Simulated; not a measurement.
## What Te2As (built on the sites of a database entry of BiO2) distorts into

Aim: this structure of Te2As (built on the sites of a database entry of BiO2) is to be tested for unstable modes, and one is followed downhill.

Main program and level: unnamed code; DFT LDA, scalar-relativistic, plane waves, PAW.

The structure was built from a prototype and need not be the compound's stable phase.

**1. The structure**

The structure is cubic, space group Fm-3m (No. 225). Conventional cell: a = 6.936 Å, b = 6.936 Å, c = 6.936 Å, α = 90.00°, β = 90.00°, γ = 90.00°. Nearest to As lie 8 Te at 3.00 Å. Nearest to Te lie 4 As at 3.00 Å. Farther neighbours and most contacts between anions are not listed.

Structure file:

```cif
data_structure
_symmetry_space_group_name_H-M 'P 1'
_symmetry_Int_Tables_number 1
_cell_length_a 4.9048
_cell_length_b 4.9048
_cell_length_c 4.9048
_cell_angle_alpha 60.000
_cell_angle_beta 60.000
_cell_angle_gamma 60.000
_cell_volume 83.44
loop_
_atom_site_label
_atom_site_type_symbol
_atom_site_fract_x
_atom_site_fract_y
_atom_site_fract_z
_atom_site_occupancy
As1 As 0.00000 0.00000 0.00000 1
Te2 Te 0.75000 0.75000 0.75000 1
Te3 Te 0.25000 0.25000 0.25000 1
```

**2. Response at finite wavevector**

The cell comes from relaxations at this level that are not shown. Stability and thermal properties need the whole zone. Linear response on a 2×2×2 q mesh gives force constants as far as a supercell of that size would.

input.yaml reads:

```yaml
crystal:
  lattice:
    - [0.0, 3.4682328996, 3.4682328996]
    - [3.4682328996, 0.0, 3.4682328996]
    - [3.4682328996, 3.4682328996, 0.0]
  atoms:
    - { symbol: As, position: [0.0, 0.0, 0.0] }
    - { symbol: Te, position: [0.75, 0.75, 0.75] }
    - { symbol: Te, position: [0.25, 0.25, 0.25] }
kpoints:
  mp_grid: { grid: [10, 10, 10] }
hamiltonian:
  xc: lda
scf:
  occupations: { method: methfessel_paxton, width: 0.15 }
output:
  eigenvalues: true
phonons:
  method: dfpt
  qmesh: [2, 2, 2]
  temperatures: { t_max: 1000, t_step: 50 }
  qpath:
    path:
      - [[0.0, 0.0, 0.0], [0.5, 0.0, 0.5], [0.625, 0.25, 0.625]]
      - [[0.375, 0.375, 0.75], [0.0, 0.0, 0.0], [0.5, 0.5, 0.5], [0.5, 0.25, 0.75], [0.5, 0.0, 0.5]]
    npoints: 10
```

Command:

```
$ dft run input.yaml --threads 8 --pin off --max-ram 14336MiB --backend cpu --events-out ev --progress --plain --runs-dir out
```

Numbers of over 12 decimals in the logs are rounded to 6 here.

Log:

```text
Engine: dft, aarch64-unknown-linux-gnu
Pseudopotentials: kind: paw
Pseudopotential: As, paw, valence charge 15, recommended cutoff 420 eV (normal), As.paw
Pseudopotential: Te, paw, valence charge 16, recommended cutoff 420 eV (normal), Te.paw
Functional definition: SPW92
  exchange = slater_x
  correlation = pw_c
Crystal: 3 atoms, lattice volume = 83.436 Å³
Basis set: ecut = 420 eV, 1639 PW (Γ), exchange–correlation on 72×72×72 points (8 copies of the dense FFT grid, shifted against one another)
Bands: 29, of which v1, the nominal top of the filled ones, is band 24 counted from 1 (23 counted from 0)
Symmetry: 48 space group operations
k-points: 47 of 1000
Non-local potential: As, projectors of the file, l = 0: 2, l = 1: 2, l = 2: 3, l = 3: 1
Non-local potential: Te, projectors of the file, l = 0: 2, l = 1: 2, l = 2: 2, l = 3: 2
PAW form: soft (Blöchl's): semilocal exchange-correlation on the pseudo side does not see the compensation charge
PAW frozen core: As, regenerated for the run's functional, and the local potential with it (the file was generated under x = pbe(κ = 0.804, μ = 0.219515), c = pbe(β = 0.066725))
PAW frozen core: Te, regenerated for the run's functional, and the local potential with it (the file was generated under x = pbe(κ = 0.804, μ = 0.219515), c = pbe(β = 0.066725))
PAW one-centre angular grid: As, 590 points (default); XC on 64 Gauss nodes
PAW one-centre angular grid: Te, 590 points (default); XC on 64 Gauss nodes
Initial density: superposition of atomic densities (neutral atoms: chi_scale 0, normalization atom), corrected by the library's trained network
Initial wavefunctions: pseudopotential atomic-orbital guess
Functional: x = slater, c = lda
SCF iter   1: F=—  HF=-18427.063825 eV  |F-HF|=—  |Δ(HF+E_count)|=         —  Δρ=6.42e-3  dr2=5.28e-2  ethr=1.77e-3  ⟨swp⟩=6.6  Hψ=5883  notcnv=0
preconditioner: auto → LDOS  [metal: Δε(μ)=0.044 eV  Ē_g=9.076 eV  σ=0.150 eV  W_gap=0.24  n_scr=14 (ndim 8)  ℏωp=16.8 eV  f_vac=0.052  D(μ)=2.75/eV (n_scr^D=14)  β→1.0]
SCF iter   2: F=—  HF=-18427.047265 eV  |F-HF|=—  |Δ(HF+E_count)|=   1.66e-2  S|Δr|=    0.00e0  Δρ=9.47e-4  dr2=8.55e-4  ethr=1.12e-4  ⟨swp⟩=1.4  Hψ=1757  notcnv=0  defer=1
SCF iter   3: F=—  HF=-18427.047219 eV  |F-HF|=—  |Δ(HF+E_count)|=   4.58e-5  S|Δr|=    0.00e0  Δρ=4.48e-4  dr2=2.21e-4  ethr=1.82e-6  ⟨swp⟩=3.0  Hψ=2878  notcnv=0  defer=1
SCF iter   4: F=—  HF=-18427.046860 eV  |F-HF|=—  |Δ(HF+E_count)|=   3.59e-4  S|Δr|=    0.00e0  Δρ=1.40e-4  dr2=1.25e-5  ethr=4.70e-7  ⟨swp⟩=2.0  Hψ=1964  notcnv=0  defer=1
SCF iter   5: F=—  HF=-18427.046859 eV  |F-HF|=—  |Δ(HF+E_count)|=   1.14e-6  S|Δr|=    0.00e0  Δρ=1.84e-5  dr2=3.72e-7  ethr=2.66e-8  ⟨swp⟩=2.0  Hψ=1958  notcnv=0  defer=1
SCF iter   6: F=—  HF=-18427.046859 eV  |F-HF|=—  |Δ(HF+E_count)|=   5.00e-9  S|Δr|=    0.00e0  Δρ=3.49e-6  dr2=1.09e-8  ethr=7.91e-10  ⟨swp⟩=2.3  Hψ=2420  notcnv=0  defer=1
SCF iter   7: F=—  HF=-18427.046859 eV  |F-HF|=—  |Δ(HF+E_count)|=   1.79e-9  S|Δr|=    0.00e0  Δρ=7.88e-7  dr2=4.13e-10  ethr=2.31e-11  ⟨swp⟩=2.0  Hψ=2438  notcnv=0  defer=1
SCF iter   8: F=—  HF=-18427.046859 eV  |F-HF|=—  |Δ(HF+E_count)|=  2.84e-10  S|Δr|=    0.00e0  Δρ=1.61e-7  dr2=1.51e-11  ethr=1.00e-12  ⟨swp⟩=2.0  Hψ=2439  notcnv=0  defer=1
SCF iter   9: F=-18427.046859 eV  HF=-18427.046859 eV  |F-HF|=3.64e-12  |Δ(HF+E_count)|=    0.00e0  S|Δr|=    0.00e0  Δρ=2.30e-8  dr2=3.15e-13  ethr=1.00e-12  ⟨swp⟩=9.4  Hψ=6391  notcnv=0
SCF 1 converged in 9 iterations: F = -18427.046859 eV  dr2 = 3.15e-13
  greatest PAW one-centre occupation: 0.999 electrons in one spin orbital (limit 2), on the As atom at site 0 (counted from 0), in its partial waves of l = 2
phonons: the bands overlap, so this run is a metal and interpolates without the dipole-dipole term. If the crystal is really an insulator or semiconductor, its LO-TO splitting is missing
NSCF: frozen V_eff on 47 k-points
WARN: eigensolver did not converge in 2 slots of this pass, the one above among them; of largest residual over every band (k=29): 1 band(s) unlocked (lowest unlocked band 28, counted from 0; max residual 3.27e-4 eV among the unlocked bands, 3.27e-4 eV over every band); of lowest unlocked band (k=26): band 28
NSCF: frozen V_eff on 102 k-points
DFPT response loops at q = (0, 0, 0) (fractional): preconditioner auto → Kerker (q_TF=auto, 2.479 Å⁻¹) (partly filled bands, converged f_vac=0.054); β = 1.00, the filter's whole step (`scf.mixing.beta` (0.50) is not read by the response loops under this deck's `scf.mixing.preconditioner`; to damp them name `kerker` or `kerker_dos`, under which they read `scf.mixing.beta`, and type it under 1.00, their step now; both keys bind the ground state too); Broyden in place of MSR1
NSCF: frozen V_eff on 564 k-points
DFPT response loops at q = (0, 0, -0.5) (fractional): mixed as the last ones told, above
NSCF: frozen V_eff on 342 k-points
DFPT response loops at q = (0, -0.5, -0.5) (fractional): mixed as the last ones told, above
SCF converged after 9 iterations
Stability not checked: this state was not tested for a lower state beside it, because cold or Methfessel-Paxton smearing, or corrected tetrahedra, fill the levels in a way that the test cannot read (fill_not_monotonic; see scf.lower_state_search)
Free energy (F): -18427.046859 eV
Harris-Foulkes:  -18427.046859 eV  (|F-HF|=3.64e-12)
Internal energy: -18427.042062 eV  (E = F + TS)
E sigma→0 (E₀):  -18427.045659 eV
Entropy (-TS):   -0.004797 eV (-1.599 meV/atom)
Fermi energy:    10.090676 eV
--- Per-component energies (eV) ---
  E_band       = -739.556710
  E_kinetic    = 466.670018
  E_local      = -4168.072016  (includes V_loc(G=0)·N_el)
  E_nonlocal   = -1275.892505
  E_hartree    = 2530.953377
  E_xc         = -327.378373
  E_vxc        = -289.985062  (∫ρ·V_xc dr)
  E_paw        = -10771.204823  (= ΣΔE_a)
  E_vpaw       = -534.183626  (= ΣTr[D̂ρ^β])
  E_aug_tail   = -0.000290  (compensation charges beyond the density's cutoff)
  E_ewald      = -4885.550002
  E_core_change = 3.432552  (= ΣΔE_core)
  E_smearing   = -0.004797  (= −TS)
  E_closure    = -0.000000  (closes the sum)
  Σ components = -18427.046859   (vs F -18427.046859, Δ=0.00e0)
--- Band table (eV; the first three rows and the last of 47) ---
  k-point 0: bands = [... 20 lower, 6.5760, 6.9472, 6.9472, 6.9472, 11.0469, 11.0469, 11.0469, 14.3117, ... 1 higher]
  k-point 1: bands = [... 20 lower, 6.3321, 7.1930, 7.1930, 7.8311, 10.9414, 10.9626, 10.9626, 14.6932, ... 1 higher]
  k-point 2: bands = [... 20 lower, 6.0765, 7.4542, 7.4542, 8.9371, 10.9034, 10.9272, 10.9272, 15.6255, ... 1 higher]
  k-point 46: bands = [... 20 lower, 7.2361, 7.3652, 10.6870, 10.8355, 11.2878, 11.8783, 12.0797, 15.8743, ... 1 higher]
--- Phonons (Γ-DFPT): 2 representative perturbations + reference (Σ response iterations 6) ---
  ASR residual: 4.795e-5 → 0.000e0 eV/Å²; symmetrization residual: 6.995e-7 eV/Å²
  ASR residual per site (eV/Å²): 4.79e-5 2.18e-5 2.18e-5
  Γ frequencies (cm⁻¹): 0.00 0.00 0.00 50.11 50.11 50.11 84.47 84.47 84.47
--- Phonons (arbitrary-q DFPT): 3 irreducible q on the 2×2×2 mesh ---
  q = [0.0000, 0.0000, 0.0000] (star 1, of the zone-centre solve; hermiticity 7.74e-7, symmetrization 2.30e-11): -0.00 0.00 0.00 50.11 50.11 50.11 84.47 84.47 84.47
  q = [0.0000, 0.0000, -0.5000] (star 4, 2 solved perturbations on 282 of 1000 k-point pairs; hermiticity 8.95e-6, symmetrization 3.28e-11): -51.25 -38.26 -38.26 25.66 25.66 49.34 49.34 75.05 91.95
  q = [0.0000, -0.5000, -0.5000] (star 3, 4 solved perturbations in 546 linear systems a pass and spin channel, the states on 171 of 1000 k-point pairs; hermiticity 3.12e-6, symmetrization 2.81e-12): -72.46 -61.19 -61.19 43.50 43.50 62.92 86.98 86.98 108.26
  sum rule: each row above includes the acoustic sum rule's correction from the zone centre's row sums; it moved no ω² by more than (0.42 cm⁻¹)²
  mesh force constants: q→R imaginary residual 1.12e-16; ASR residual 4.795e-5 → 0.000e0 eV/Å²; symmetrization residual 2.220e-15 eV/Å²
  interpolated dispersion: 62 rows × 9 modes
  density of states and harmonic sums: on the 16×16×16 q-mesh, interpolated from the force constants of a 2×2×2 supercell (no non-analytic term)
  largest difference from the sums on the solved wave vectors: F 1.44e-2 eV, S 4.14e-5 and C_V 1.54e-5 eV/K
  zero-point energy: 0.021617 eV/cell   skipped modes (ω ≤ 0): 431, of them read as no rigid motion or as one in doubt: 428 (3.178e0 modes/cell left out, lowest -72.46 cm⁻¹)   left out of the sums: 3.53e-1 of the cell's modes: C_V's classical limit lies that fraction below 3 k_B per atom; for a crystal, a wire or a layer, F and S can be off by more, and a phonons.interpolated_qmesh denser along its periods is the remedy for the sampling
```

The job ended after 52 s (8 threads of Arm Neoverse V1, shared host; peak memory 1.8 GiB).

This step gave:

* volume per atom: 27.81 Å³
* gap on the k-mesh: 0 eV
* sum-rule residual before enforcement: 4.79e-5 eV/Å²
* lowest frequency on the path: -72.46 cm⁻¹
* point group: m-3m
* highest frequency on the path or at a solved wavevector: 108.3 cm⁻¹
* highest optical mode at the zone centre (no LO-TO term): 84.47 cm⁻¹
* lowest optical zone-centre mode: 50.11 cm⁻¹
* lowest mode on the q mesh (acoustic modes at Γ apart): -72.46 cm⁻¹

Frequencies (cm⁻¹) solved at each irreducible wavevector; negative means imaginary. Frequencies by wavevector, by row:

```tsv
q in reciprocal lattice units	star	mode 1	mode 2	mode 3	mode 4	mode 5	mode 6	mode 7	mode 8	mode 9
0 0 0	1	0	0	0	50.1	50.1	50.1	84.5	84.5	84.5
0 0 -0.5	4	-51.2	-38.3	-38.3	25.7	25.7	49.3	49.3	75	92
0 -0.5 -0.5	3	-72.5	-61.2	-61.2	43.5	43.5	62.9	87	87	108.3
```

Interpolated from a 2×2×2 q mesh. Phonon branches along the path, in cm⁻¹:

```tsv
point	branch 1	branch 2	branch 3	branch 4	branch 5	branch 6	branch 7	branch 8	branch 9
Γ	0	0	0	50	50	50	84	84	84
halfway	-36	-36	22	29	29	53	76	84	84
X	-72	-61	-61	44	44	63	87	87	108
halfway	-70	-60	-59	37	39	62	85	88	106
U	-62	-55	-53	16	27	61	78	88	101
jump to K	-62	-55	-53	16	27	61	78	88	101
halfway	-37	-20	12	13	47	48	67	71	87
Γ	0	0	0	50	50	50	84	84	84
halfway	2	6	6	33	33	57	67	67	86
L	-51	-38	-38	26	26	49	49	75	92
halfway	-53	-48	-36	-28	-9	63	64	85	94
W	-61	-47	-46	-27	-27	71	71	94	98
halfway	-66	-61	-54	25	36	63	82	89	104
X	-72	-61	-61	44	44	63	87	87	108
```

The phonon branches as a text plot (rows in cm⁻¹):

```
    105 |         *********                                 *****
     97 |        *         **                        *******
     89 |       * ********** ****            ********  *** ******
     82 |*********     ***  ***  ************       ***      **
     74 |  *   *          **   ***  *     **   *****      ***
     67 |   ***             ***** **        ***       **** ***
     59 |        **************  *          ***     ***       ***
     52 |********              *     ****      *****
     44 | ***     *****         ******   ***                   **
     37 |       **     **      *  ***     **                  *
     29 |  **  *        ***      *  *    * *******           **
     22 |    ***         * * **   **              **        *
     14 | ***             * *   ******  ****       **        *
      7 | *                          *  *   *        *
     -1 |*                            **    *
     -8 |                      *                      *
    -16 |    **            *                        *  *   *
    -24 |                   ******           *       *  *** *
    -31 |                    ***             ***      ****
    -39 |      **           *** *             * *********  *
    -46 |       *          *****               *    ******* *
    -54 |        *      *****                   ********   * **
    -61 |         *********                             *********
    -69 |         *******                                     ***
         Γ           X  U|K            Γ         L        W     X
```

Symmetry leaves 3 wavevectors to solve. The lowest mode among them, the acoustic zeros apart, lies at q = (0, -0.5, -0.5) and is imaginary, 72.5i cm⁻¹, so the energy falls along it.

**3. The mode frozen in, largest atomic shift 0 Å**

The mode followed lies at q = (0, -0.5, -0.5) with frequency 72.5i cm⁻¹, the softest among the wavevectors solved. At small amplitude the distorted cell has space group no. 137 by a symmetry search on the positions. The undistorted cell that holds it gives the zero of energy on the same k mesh.

System of this step: Te2As (built on the sites of a database entry of BiO2). Symmetry: Fm-3m, No. 225, cubic system. The conventional cell has a = 6.936 Å, b = 6.936 Å, c = 6.936 Å, α = 90.00°, β = 90.00°, γ = 90.00°. Nearest to As lie 8 Te at 3.00 Å. Nearest to Te lie 4 As at 3.00 Å. Farther neighbours and most contacts between anions are not listed.

input.yaml reads:

```yaml
crystal:
  lattice:
    - [0.0, -3.4682328996, -3.4682328996]
    - [0.0, 3.4682328996, -3.4682328996]
    - [6.9364657992, 0.0, 0.0]
  atoms:
    - { symbol: As, position: [0.5, 0.5, 0.5] }
    - { symbol: As, position: [0.0, 0.0, 0.0] }
    - { symbol: Te, position: [0.0, 0.5, 0.25] }
    - { symbol: Te, position: [0.5, 0.0, 0.75] }
    - { symbol: Te, position: [0.0, 0.5, 0.75] }
    - { symbol: Te, position: [0.5, 0.0, 0.25] }
kpoints:
  mp_grid: { grid: [6, 6, 4] }
hamiltonian:
  xc: lda
scf:
  occupations: { method: methfessel_paxton, width: 0.15 }
output:
  forces: true
  stress: true
  eigenvalues: true
```

Log:

```text
[...]
Crystal: 6 atoms, lattice volume = 166.872 Å³
Basis set: ecut = 420 eV, 3299 PW (Γ)
Bands: 57, of which v1, the nominal top of the filled ones, is band 47 counted from 1 (46 counted from 0)
Symmetry: 32 space group operations
[...]
k-points: 30 of 144
[...]
k-point 0: bands = [... 43 lower, 6.9499, 6.9499, 10.1451, 10.5849, 10.5849, 11.0447, 11.0482, 11.0482, ... 6 higher]
  k-point 1: bands = [... 43 lower, 7.8804, 7.8804, 9.8188, 9.9801, 9.9801, 10.1560, 10.5455, 11.3598, ... 6 higher]
  k-point 2: bands = [... 43 lower, 8.6727, 8.9552, 8.9552, 8.9552, 8.9552, 9.4780, 9.4780, 12.0743, ... 6 higher]
  k-point 29: bands = [... 43 lower, 7.4789, 10.5325, 10.5325, 10.8911, 10.8911, 11.2262, 11.2262, 12.0024, ... 6 higher]
[key lines of the parts left out:]
SCF converged after 6 iterations
Free energy (F): -36854.144545 eV
Fermi energy:    10.061488 eV
P = ⅓ Tr σ = -0.1157 GPa (-1.157 kbar)
```

It took 2.2 s on 8 threads; peak memory 0.72 GiB; 15 s of CPU time.

This step gave:

| Item | Value |
| --- | --- |
| pressure | -0.1157 GPa |
| energy from the undistorted cell | 0 meV/atom |

The run ends at a pressure of -0.12 GPa.

**4. The mode frozen in, largest atomic shift 0.45 Å**

The atoms are moved along the unstable eigenvector, the largest shift by 0.45 Å, with the cell fixed.

input.yaml, the sections that differ from step 3:

```yaml
crystal:
  lattice:
    - [0.0, -3.4682328996, -3.4682328996]
    - [0.0, 3.4682328996, -3.4682328996]
    - [6.9364657992, 0.0, 0.0]
  atoms:
    - { symbol: As, position: [0.5, 0.5, 0.5] }
    - { symbol: As, position: [0.0, 0.0, 0.0] }
    - { symbol: Te, position: [0.0, 0.5, 0.185125464] }
    - { symbol: Te, position: [0.5, 0.0, 0.814874536] }
    - { symbol: Te, position: [0.0, 0.5, 0.685125464] }
    - { symbol: Te, position: [0.5, 0.0, 0.314874536] }
# kpoints, hamiltonian, scf, output: as in step 3
```

Log:

```text
[...]
Crystal: 6 atoms, lattice volume = 166.872 Å³
Basis set: ecut = 420 eV, 3299 PW (Γ)
Bands: 57, of which v1, the nominal top of the filled ones, is band 47 counted from 1 (46 counted from 0)
Symmetry: 16 space group operations
[...]
k-points: 30 of 144
[...]
k-point 0: bands = [... 43 lower, 7.0158, 7.3541, 10.0024, 10.0024, 10.2089, 10.4654, 11.3033, 12.2117, ... 6 higher]
  k-point 1: bands = [... 43 lower, 7.5423, 7.5423, 9.7411, 9.8865, 10.0394, 10.0394, 10.3962, 11.4032, ... 6 higher]
  k-point 2: bands = [... 43 lower, 7.9406, 8.4953, 8.4953, 9.4526, 9.4526, 9.9843, 9.9843, 11.1537, ... 6 higher]
  k-point 29: bands = [... 43 lower, 7.9418, 8.8796, 8.8796, 11.2135, 11.2135, 11.8859, 11.8859, 11.8859, ... 6 higher]
[key lines of the parts left out:]
SCF converged after 6 iterations
Free energy (F): -36854.393984 eV
Fermi energy:    9.759705 eV
P = ⅓ Tr σ = 0.5637 GPa (5.637 kbar)
```

Elapsed: 2.8 s, on 8 threads; peak memory 0.7 GiB; 19 s of CPU time.

This step gave:

```
pressure                         : 0.5637 GPa
energy from the undistorted cell : -41.70 meV/atom
```

The energy, extrapolated to zero smearing, is -41.70 meV/atom against the undistorted cell.

The run ends at a pressure of 0.56 GPa, with forces up to 0.048 eV/Å.

**5. Energy along the mode, all amplitudes (two of the runs are shown above)**

An imaginary frequency means negative curvature, so the energy should fall and then rise again as anharmonic terms take over.

Numbers from this step:

| Property | Result |
| --- | --- |
| depth at the lowest point sampled | 41.70 meV/atom |
| largest atomic shift at that point | 0.45 Å |

Table of energy from the parent by largest atomic shift:

```tsv
largest atomic shift (Å)	energy from the parent (meV/atom)
0.000	0
0.040	-1.44
0.080	-4.30
0.140	-9.83
0.220	-21.0
0.320	-34.9
0.450	-41.7
0.600	-18
```

Displacement at unit largest shift by atom:

```tsv
atom	x (Å)	y (Å)	z (Å)	size
As1	0.00	0.00	0.00	0.00
As2	0.00	0.00	0.00	0.00
Te3	-1.00	0.00	0.00	1.00
Te4	1.00	0.00	0.00	1.00
Te5	-1.00	0.00	0.00	1.00
Te6	1.00	0.00	0.00	1.00
```

The lowest of the steps tried is at 0.45 Å, 41.7 meV/atom below the parent; the bottom of the well need not coincide with a step.

[end of part 1 of 3]

[Logs are printed without paths, hosts, clocks, repeated set-up lines and the standing remarks that a program may print on its own settings, such as how far it seeks lower states.]

[Hosts, paths, dates, database ids (printed as entryN), source tags and the programs' standing remarks are cut or masked in the printed files.]
